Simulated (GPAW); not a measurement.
# STM contrast on 1T-TiSe2 monolayer

Aim: Tersoff-Hamann images of 1T-TiSe2 monolayer at several biases.

Method: GPAW, PAW setups; layer in a repeated cell with vacuum, relaxation of atoms and in-plane cell, in the first sound run; inputs show where later runs differ, in GPAW 26.7.0.

### 1. Starting point

The cell holds 3 atoms: 2 Se and 1 Ti. Cell: a = 3.540 Å, b = 3.540 Å, c = 19.405 Å, α = 90.0°, β = 90.0°, γ = 120.0°. Vacuum lies along c.

### 2. Relaxation

Forces are removed first; all later runs use this geometry.

Input file run.py:

```python
import json
import numpy as np
from ase import Atoms
from ase.filters import FrechetCellFilter
from ase.optimize import BFGS
from gpaw import GPAW, PW

slab = Atoms(
    ['Se', 'Ti', 'Se'],
    positions=[
        [1.77000, 1.02191, 8.00000],
        [0.00000, 0.00000, 9.70247],
        [-0.00000, 2.04382, 11.40494]],
    cell=[[3.54, 0.0, 0.0], [-1.77, 3.06573, 0.0], [0.0, 0.0, 19.4049]],
    pbc=[True, True, True])

slab.calc = GPAW(mode=PW(600), xc='PBE', kpts={'size': (9, 9, 1), 'gamma': True},
                 occupations={'name': 'fermi-dirac', 'width': 0.05}, nbands='160%',
                 convergence={'density': 1e-05}, maxiter=200,
                 symmetry={'tolerance': 1e-3}, txt='slab.txt')
result = {}
# The in-plane cell is free; stress needs a cell that repeats along all three vectors
path = []
opt = BFGS(FrechetCellFilter(slab, mask=[1, 1, 0, 0, 0, 1]), maxstep=0.2)
opt.attach(lambda: path.append((slab.get_potential_energy(), slab.positions.tolist(), slab.get_forces().tolist())))
result['relaxed'] = bool(opt.run(fmax=0.02, steps=45))
result['path'] = path
result['cell'] = slab.cell.tolist()
print('in-plane lattice', slab.cell.cellpar().round(4)[[0, 1, 5]])
energy = slab.get_potential_energy()
fermi = slab.calc.get_fermi_level()
v = slab.calc.get_electrostatic_potential().mean((0, 1)) - fermi
n = slab.calc.get_pseudo_density().mean((0, 1))
L = slab.cell[2, 2]
z = np.arange(len(v)) * L / len(v)
low, high = slab.positions[:, 2].min(), slab.positions[:, 2].max()
below, above = np.interp([low - 5.8, high + 5.8], z, v)
slopes = [np.interp(x, z, np.gradient(v, z)) for x in (low - 5.8, high + 5.8)]
eps = np.array([[slab.calc.get_eigenvalues(k, s) for k in range(len(slab.calc.get_ibz_k_points()))]
                for s in range(slab.calc.get_number_of_spins())]) - fermi
top, bottom = eps[eps < 0].max(), eps[eps > 0].min()
dipole = slab.get_dipole_moment()[2]
print(f'energy {energy:.4f} eV, Fermi level {fermi:.4f} eV, dipole {dipole:.5f} e A')
print(f'potential 5.8 A off the faces, from the Fermi level: lower {below:.4f} eV, upper {above:.4f} eV')
print(f'slope of the potential there: lower {slopes[0]:.5f}, upper {slopes[1]:.5f} eV/A')
print(f'nearest levels on the mesh: {top:.4f} and {bottom:.4f} eV')
print('magnetic moment', round(slab.get_magnetic_moment(), 3))
result.update(energy=energy, fermi=fermi, dipole=dipole, below=below, above=above, slopes=slopes, edges=[top, bottom],
              z=z.tolist(), v=v.tolist(), n=n.tolist(), positions=slab.positions.tolist(),
              forces=slab.get_forces(apply_constraint=False).tolist(), moments=slab.get_magnetic_moments().tolist())
json.dump(result, open('result.json', 'w'))
```

Run with:

```sh
> OMP_NUM_THREADS=1 OPENBLAS_NUM_THREADS=1 python run.py
```

Output:

```text
Step          Energy          fmax
BFGS:    0      -16.797134        1.357278
BFGS:    1      -16.857193        1.169551
BFGS:    2      -16.989425        0.391218
BFGS:    3      -16.996637        0.201201
BFGS:    4      -16.998830        0.183133
BFGS:    5      -17.015062        0.033094
BFGS:    6      -17.014861        0.002739
in-plane lattice [  3.537   3.537 120.   ]
energy -17.0115 eV, Fermi level -1.7822 eV, dipole 0.00057 e A
potential 5.8 A off the faces, from the Fermi level: lower 5.3802 eV, upper 5.3785 eV
slope of the potential there: lower 0.00035, upper 0.00038 eV/A
nearest levels on the mesh: -0.1807 and 0.0367 eV
magnetic moment 0.0
```

Wall time 2.7 min (1 thread of Arm Neoverse V2, shared host); peak memory 0.32 GiB.

This step gave:

- dipole along the normal: 5.66e-4 e·Å
- levels nearest the Fermi level on the mesh: -0.1807, 0.03673 eV from the Fermi level

The electrostatic potential energy of an electron (without an applied field's), less the Fermi level, planar mean by z:

```
z (Å)  electrostatic potential energy of an electron (without an applied field's), less the Fermi level, planar mean (eV)
  0.0                                                                                                                5.38
  0.5                                                                                                                5.38
  1.0                                                                                                                5.38
  1.5                                                                                                                5.38
  2.0                                                                                                                5.38
  2.5                                                                                                                5.38
  3.0                                                                                                                5.38
  3.5                                                                                                                5.38
  4.0                                                                                                                5.38
  4.5                                                                                                                5.38
  5.0                                                                                                                5.38
  5.5                                                                                                                5.36
  6.0                                                                                                                5.31
  6.5                                                                                                                5.06
  7.0                                                                                                                3.89
  7.5                                                                                                               -1.17
  8.0                                                                                                               -14.9
  8.5                                                                                                               -10.5
  9.0                                                                                                               -4.61
  9.5                                                                                                               -11.6
 10.0                                                                                                               -10.0
 10.5                                                                                                               -4.51
 11.0                                                                                                               -13.1
 11.5                                                                                                               -12.2
 12.0                                                                                                               0.380
 12.5                                                                                                                4.25
 13.0                                                                                                                5.13
 13.5                                                                                                                5.32
 14.0                                                                                                                5.36
 14.5                                                                                                                5.37
 15.0                                                                                                                5.38
 15.5                                                                                                                5.38
 16.0                                                                                                                5.38
 16.5                                                                                                                5.38
 17.0                                                                                                                5.38
 17.5                                                                                                                5.38
 18.0                                                                                                                5.38
 18.5                                                                                                                5.38
 19.0                                                                                                                5.38
```

The pseudo valence density, planar mean by z:

```
z (Å)  pseudo valence density, planar mean (e/Å³)
 0.00                                           0
 0.52                                           0
 1.04                                           0
 1.56                                           0
 2.08                                           0
 2.60                                           0
 3.12                                           0
 3.64                                      3.0e-6
 4.16                                      1.6e-5
 4.68                                      6.8e-5
 5.20                                      3.2e-4
 5.72                                     0.00153
 6.24                                     0.00744
 6.76                                      0.0364
 7.28                                       0.157
 7.80                                       0.340
 8.32                                       0.283
 8.84                                       0.372
 9.36                                       0.732
 9.88                                        1.01
10.40                                       0.389
10.92                                       0.389
11.44                                       0.265
11.95                                       0.233
12.47                                      0.0608
12.99                                      0.0127
13.51                                     0.00259
14.03                                      5.4e-4
14.55                                      1.2e-4
15.07                                      2.4e-5
15.59                                      6.0e-6
16.11                                           0
16.63                                           0
17.15                                           0
17.67                                           0
18.19                                           0
18.71                                           0
19.23                                           0
```

The relaxation lowered the energy of the cell by 0.220 eV (energies extrapolated to zero smearing; the optimiser's log prints free energies). The largest force left on a free atom is 0.0027 eV/Å.

### 3. The slab's potential

The work function is the vacuum plateau of the electrostatic potential less the Fermi level; a dipole layer lets the two faces have plateaus of their own.

This step: GPAW, PAW setups; slab in vacuum (GPAW 26.7.0).

The cell differs from the one that the last finished run ended in (c 19.405 → 19.103 Å).

Input file run.py:

```python
import json
import numpy as np
from ase import Atoms
from ase.dft.stm import STM
from gpaw import GPAW, PW

slab = Atoms(
    ['Se', 'Ti', 'Se'],
    positions=[
        [1.76850, 1.02105, 8.00000],
        [0.00000, -0.00000, 9.55168],
        [-0.00000, 2.04209, 11.10336]],
    cell=[[3.53701, -0.0, 0.0], [-1.7685, 3.06314, 0.0], [0.0, 0.0, 19.1034]],
    pbc=[True, True, False])

slab.calc = GPAW(mode=PW(400), xc='PBE', kpts={'size': (9, 9, 1), 'gamma': True},
                 occupations={'name': 'fermi-dirac', 'width': 0.05}, nbands='160%',
                 convergence={'density': 1e-05}, maxiter=200,
                 poissonsolver={'dipolelayer': 'xy'},
                 symmetry={'tolerance': 1e-3}, txt='slab.txt')
result = {}
energy = slab.get_potential_energy()
fermi = slab.calc.get_fermi_level()
v = slab.calc.get_electrostatic_potential().mean((0, 1)) - fermi
n = slab.calc.get_pseudo_density().mean((0, 1))
L = slab.cell[2, 2]
z = np.arange(len(v)) * L / len(v)
low, high = slab.positions[:, 2].min(), slab.positions[:, 2].max()
below, above = np.interp([low - 5.8, high + 5.8], z, v)
slopes = [np.interp(x, z, np.gradient(v, z)) for x in (low - 5.8, high + 5.8)]
eps = np.array([[slab.calc.get_eigenvalues(k, s) for k in range(len(slab.calc.get_ibz_k_points()))]
                for s in range(slab.calc.get_number_of_spins())]) - fermi
top, bottom = eps[eps < 0].max(), eps[eps > 0].min()
dipole = slab.get_dipole_moment()[2]
print(f'energy {energy:.4f} eV, Fermi level {fermi:.4f} eV, dipole {dipole:.5f} e A')
print(f'potential 5.8 A off the faces, from the Fermi level: lower {below:.4f} eV, upper {above:.4f} eV')
print(f'slope of the potential there: lower {slopes[0]:.5f}, upper {slopes[1]:.5f} eV/A')
print(f'nearest levels on the mesh: {top:.4f} and {bottom:.4f} eV')
print('magnetic moment', round(slab.get_magnetic_moment(), 3))
result.update(energy=energy, fermi=fermi, dipole=dipole, below=below, above=above, slopes=slopes, edges=[top, bottom],
              z=z.tolist(), v=v.tolist(), n=n.tolist(), positions=slab.positions.tolist(),
              forces=slab.get_forces(apply_constraint=False).tolist(), moments=slab.get_magnetic_moments().tolist())

# Images need the states of the whole zone, up to time reversal
slab.calc = slab.calc.fixed_density(symmetry={'point_group': False}, txt='states.txt', nbands='220%',
                                    convergence={'bands': 'CBM+0.8'})
stm = STM(slab)
result['stm'] = []
for bias in [-0.5, 0.5]:
    height = high + 3.5
    current = stm.get_averaged_current(bias, height)
    x, y, h = stm.scan(bias, current)
    i, f = divmod(height / L * stm.ldos.shape[2], 1)
    I = abs((1 - f) * stm.ldos[:, :, int(i)] + f * stm.ldos[:, :, int(i) + 1])
    print(f'bias {bias} V: mean current at 3.5 A {current:.4e}, corrugation {np.ptp(h):.4f} A')
    result['stm'].append(dict(bias=bias, current=current, h=(h - high).tolist(), I=I.tolist()))
json.dump(result, open('result.json', 'w'))
```

Output:

```text
energy -16.9353 eV, Fermi level -1.7245 eV, dipole -0.00028 e A
potential 5.8 A off the faces, from the Fermi level: lower 5.3758 eV, upper 5.3828 eV
slope of the potential there: lower -0.00007, upper 0.00007 eV/A
nearest levels on the mesh: -0.1819 and 0.0369 eV
magnetic moment 0.0
bias -0.5 V: mean current at 3.5 A 4.5537e-09, corrugation 14.8256 A
bias 0.5 V: mean current at 3.5 A 1.9529e-06, corrugation 0.6353 A
```

Wall time 63 s (1 thread); peak memory 0.31 GiB.

Numbers from this step:

| Quantity | Value |
| --- | --- |
| dipole along the normal | -2.76e-4 e·Å |
| levels nearest the Fermi level on the mesh | -0.1819, 0.03688 eV from the Fermi level |
| upper work function | 5.383 eV |
| lower work function | 5.376 eV |
| corrugation 0.5 | 0.6353 Å |

The electrostatic potential energy of an electron (without an applied field's), less the Fermi level, planar mean by z:

z (Å), electrostatic potential energy of an electron (without an applied field's), less the Fermi level, planar mean (eV) and a bar from the least value:
```
      0.0        5.4 ##############################
      0.5        5.4 ##############################
      1.0        5.4 ##############################
      1.5        5.4 ##############################
      2.0        5.4 ##############################
      2.5        5.4 ##############################
      3.0        5.4 ##############################
      3.5        5.4 ##############################
      4.0        5.4 ##############################
      4.5        5.4 ##############################
      5.0        5.4 ##############################
      5.5        5.3 ##############################
      6.0        5.3 ##############################
      6.5        4.9 #############################
      7.0        3.0 ###########################
      7.5       -4.5 #################
      8.0      -16.9 
      8.5       -7.0 #############
      9.0       -5.9 ###############
      9.5      -13.1 #####
     10.0       -7.4 #############
     10.5       -5.5 ###############
     11.0      -16.3 #
     11.5       -7.4 #############
     12.0        2.2 ##########################
     12.5        4.7 #############################
     13.0        5.2 ##############################
     13.5        5.3 ##############################
     14.0        5.4 ##############################
     14.5        5.4 ##############################
     15.0        5.4 ##############################
     15.5        5.4 ##############################
     16.0        5.4 ##############################
     16.5        5.4 ##############################
     17.0        5.4 ##############################
     17.5        5.4 ##############################
     18.0        5.4 ##############################
     18.5        5.4 ##############################
```

Pseudo valence density, planar mean against z:

z (Å), pseudo valence density, planar mean (e/Å³) and a bar from the least value:
```
     0.00       0.00 
     0.42       0.00 
     1.06       0.00 
     1.49       0.00 
     2.12       0.00 
     2.55       0.00 
     2.97       0.00 
     3.61       0.00 
     4.03       0.00 
     4.67       0.00 
     5.09       0.00 
     5.52       0.00 
     6.16       0.01 
     6.58       0.03 #
     7.22       0.20 ######
     7.64       0.34 ###########
     8.07       0.21 #######
     8.70       0.37 ############
     9.13       0.62 ###################
     9.76       0.95 ##############################
    10.19       0.41 #############
    10.83       0.36 ###########
    11.25       0.24 ########
    11.67       0.29 #########
    12.31       0.06 ##
    12.74       0.02 #
    13.37       0.00 
    13.80       0.00 
    14.22       0.00 
    14.86       0.00 
    15.28       0.00 
    15.92       0.00 
    16.34       0.00 
    16.77       0.00 
    17.41       0.00 
    17.83       0.00 
    18.47       0.00 
    18.89       0.00
```

Tip height over the top atom over a1 and a2. Sample bias 0.5 V, constant current at the mean current 3.5 Å over the top atom.

Ten even steps from '_' (3.06 Å) to '@' (3.70 Å):
```
__..--==****##%%%%%%%%##****==--..__
::--==++**##%%%%%%%%%%##**++==--::..
--==++**##%%@@@@@@@@%%##**++==------
==****##%%@@@@@@@@@@%%##****====--==
****##%%@@@@@@@@@@@@%%##****++====++
**##%%@@@@@@@@@@@@@@%%##****++++++**
##%%%%@@@@@@@@@@@@%%%%##****++++****
##%%%%@@@@@@@@@@%%%%####**********##
##%%%%@@@@@@@@%%%%####************##
##%%%%%%%%%%%%%%######**********####
##################****************##
************************************
****++++****************************
==========++++++**************++++++
--------====++++************++++====
::..::----==++******##******++==----
____..--==++****########****++==--..
____::--==****##########****==--::__
```
Columns: a1 from 0 to 0.944; rows upwards: a2 from 0 to 0.944.

Local density of states summed over the bias window over a1 and a2. Sample bias 0.5 V, constant height 3.5 Å over the top atom.

Values in units of 1e-6 arbitrary, 12 rows by 16 columns, each cell a mean:
```
1.0 1.1 1.3 1.5 1.9 2.3 2.5 2.6 2.5 2.4 2.2 1.8 1.4 1.2 1.0 0.9
1.1 1.3 1.6 1.9 2.4 2.7 2.9 3.0 2.8 2.6 2.2 1.7 1.4 1.2 1.1 1.1
1.5 1.8 2.2 2.6 3.0 3.3 3.4 3.3 3.1 2.6 2.2 1.8 1.5 1.3 1.3 1.3
1.9 2.2 2.6 3.0 3.3 3.5 3.5 3.3 3.0 2.5 2.2 1.8 1.5 1.4 1.4 1.6
2.2 2.5 2.8 3.2 3.4 3.4 3.3 3.0 2.6 2.3 2.0 1.8 1.7 1.6 1.7 1.9
2.3 2.5 2.8 3.1 3.2 3.1 2.9 2.6 2.3 2.1 1.9 1.8 1.7 1.8 1.9 2.1
2.2 2.4 2.5 2.6 2.6 2.5 2.3 2.2 2.1 1.9 1.8 1.8 1.8 1.8 2.0 2.1
2.0 2.1 2.0 2.0 2.1 2.0 2.0 1.9 1.9 1.8 1.8 1.8 1.8 1.8 1.9 1.9
1.6 1.5 1.5 1.5 1.6 1.6 1.6 1.7 1.8 1.8 1.8 1.8 1.8 1.7 1.6 1.6
1.2 1.2 1.2 1.3 1.3 1.4 1.6 1.7 1.8 1.8 1.8 1.8 1.7 1.5 1.4 1.3
1.0 1.0 1.0 1.2 1.3 1.5 1.7 1.9 2.0 2.0 1.9 1.8 1.6 1.4 1.2 1.1
0.9 0.9 1.1 1.2 1.5 1.7 2.0 2.2 2.2 2.2 2.0 1.8 1.5 1.3 1.1 0.9
```
Columns: a1 from 0 to 0.944; rows upwards: a2 from 0 to 0.944.

The potential is flat to 7.1e-5 eV/Å where it is read, so the vacuum is wide enough. At -0.5 V the search found no usable constant-current contour near the set height, so the printed corrugation is no image; it is left out.

### 4. Results

| Property | Result |
| --- | --- |
| work function, upper and lower face | 5.383 and 5.376 eV |
| dipole along the normal | -2.8e-4 e Å, near the numerical noise |
| corrugation at 0.5 V | 0.635 Å |

**Reading.** At 0.5 V the tip height varies by 0.64 Å over the cell. Negative sample bias images filled states, positive bias empty ones. The images are of Tersoff-Hamann type: an s-wave tip, no tip-sample forces, heights closer than in a microscope. The small printed dipole stands for a step of 4.6 meV from the lower to the upper face, and the probes find 7.1 meV; values this small are near the numerical noise of both. The runs had no spin polarisation, so a magnetic state, which thin layers of d-metal atoms can have, wasn't tested. The layer's cell and atoms come from the relaxation; spin-orbit coupling and temperature are left out.

[Logs are printed without paths, hosts, clocks, repeated set-up lines and the standing remarks that a program may print on its own settings, such as how far it seeks lower states.]

[Hosts, paths, dates, database ids (printed as entryN), source tags and the programs' standing remarks are cut or masked in the printed files.]
